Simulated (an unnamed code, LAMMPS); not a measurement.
**A faulty run on amorphous 32Ga2O3-68GeO2 (mol %) (69 atoms)**

Program: the unnamed code. The cell: 12 Ga, 13 Ge and 44 O.

File input.yaml:

```yaml
crystal:
  lattice:
    - [9.77983, 0.0, 0.0]
    - [0.0, 9.77983, 0.0]
    - [0.0, 0.0, 9.77983]
  atoms:
    - { symbol: Ga, position: [0.86996, 0.88951, 0.54555] }
    - { symbol: Ga, position: [0.32419, 0.61134, 0.74796] }
    - { symbol: Ga, position: [0.65876, 0.11954, 0.68941] }
    - { symbol: Ga, position: [0.5854, 0.40092, 0.80407] }
    - { symbol: Ga, position: [0.03502, 0.78679, 0.86018] }
    - { symbol: Ga, position: [0.9844, 0.59596, 0.61079] }
    - { symbol: Ga, position: [0.0813, 0.0844, 0.66809] }
    - { symbol: Ga, position: [0.31767, 0.23195, 0.80763] }
    - { symbol: Ga, position: [0.00676, 0.10558, 0.37427] }
    - { symbol: Ga, position: [0.93214, 0.35515, 0.8069] }
    - { symbol: Ga, position: [0.78587, 0.32337, 0.13866] }
    - { symbol: Ga, position: [0.79902, 0.29048, 0.49573] }
    - { symbol: Ge, position: [0.61468, 0.54137, 0.53178] }
    - { symbol: Ge, position: [0.32153, 0.57681, 0.33261] }
    - { symbol: Ge, position: [0.63266, 0.7687, 0.73752] }
    - { symbol: Ge, position: [0.83148, 0.60457, 0.29649] }
    - { symbol: Ge, position: [0.33418, 0.9047, 0.86933] }
    - { symbol: Ge, position: [0.18846, 0.37216, 0.55493] }
    [... 45 atom lines left out ...]
    - { symbol: O, position: [0.39324, 0.16704, 0.26538] }
    - { symbol: O, position: [0.9288, 0.25212, 0.01538] }
    - { symbol: O, position: [0.73933, 0.7447, 0.23881] }
    - { symbol: O, position: [0.97116, 0.5533, 0.84066] }
    - { symbol: O, position: [0.34059, 0.33059, 0.6381] }
    - { symbol: O, position: [0.61731, 0.16202, 0.49572] }
kpoints:
  mp_grid: { grid: [1, 1, 1] }
hamiltonian:
  xc: pbe
scf:
  occupations: { method: fixed }
  eigensolver: { kind: { support_functions: { accuracy: medium, radius: 1.5 } } }
  max_iter: 60
output:
  forces: true
```

Started as:

```
$ dft run input.yaml --threads 4 --pin off --max-ram 8192MiB --backend cpu --events-out ev --progress --plain --runs-dir out
```

The program printed:

```text
Warning: scf.eigensolver.kind.support_functions: disabling space-group detection — the functions' gradient is summed over unrotated k-points, so no spatial operation reduces the k-mesh or symmetrises the density; time reversal is kept, so that k and −k are solved as one point where they differ and the mesh holds both, and exact exchange and, on two spinor components, a DFT+U term hold to it where the run has them: [...]
Warning: basis.ecutwfc = 464 eV, auto-derived: no grid that the accuracy of the support functions lays serves the files at the lower one that their records recommend; a deck with other species or settings can derive another value
settings of this run that can trade accuracy for cost: scf.eigensolver.kind.support_functions [...]
Engine: dft, aarch64-unknown-linux-gnu
Pseudopotentials: kind: paw
Pseudopotential: Ga, paw, valence charge 13, recommended cutoff 420 eV (normal), Ga.paw
Pseudopotential: Ge, paw, valence charge 14, recommended cutoff 420 eV (normal), Ge.paw
Pseudopotential: O, paw, valence charge 6, recommended cutoff 420 eV (normal), O.paw
[... 5 lines on functional and potentials left out ...]
Error: SCF: the radius of support functions is under 3.47 Å, the least for these sites at the functions' level (scf.eigensolver.kind.support_functions.accuracy). Use scf.eigensolver.kind: auto, or type scf.eigensolver.kind.support_functions.radius at least as long, [...]
```

It took 8.5 s on 4 threads of Arm Neoverse N1, shared host; peak memory 0.3 GiB.

What is at fault here, and what would mend it?

A radius far too short: support_functions.accuracy = "medium" and support_functions.radius = 1.5.

The fix is to leave the radius at the level's default.

The run ended with an error.

[Logs are printed without paths, hosts, clocks, repeated set-up lines and the standing remarks that a program may print on its own settings, such as how far it seeks lower states.]

[Hosts, paths, dates, database ids (printed as entryN), source tags and the programs' standing remarks are cut or masked in the printed files.]
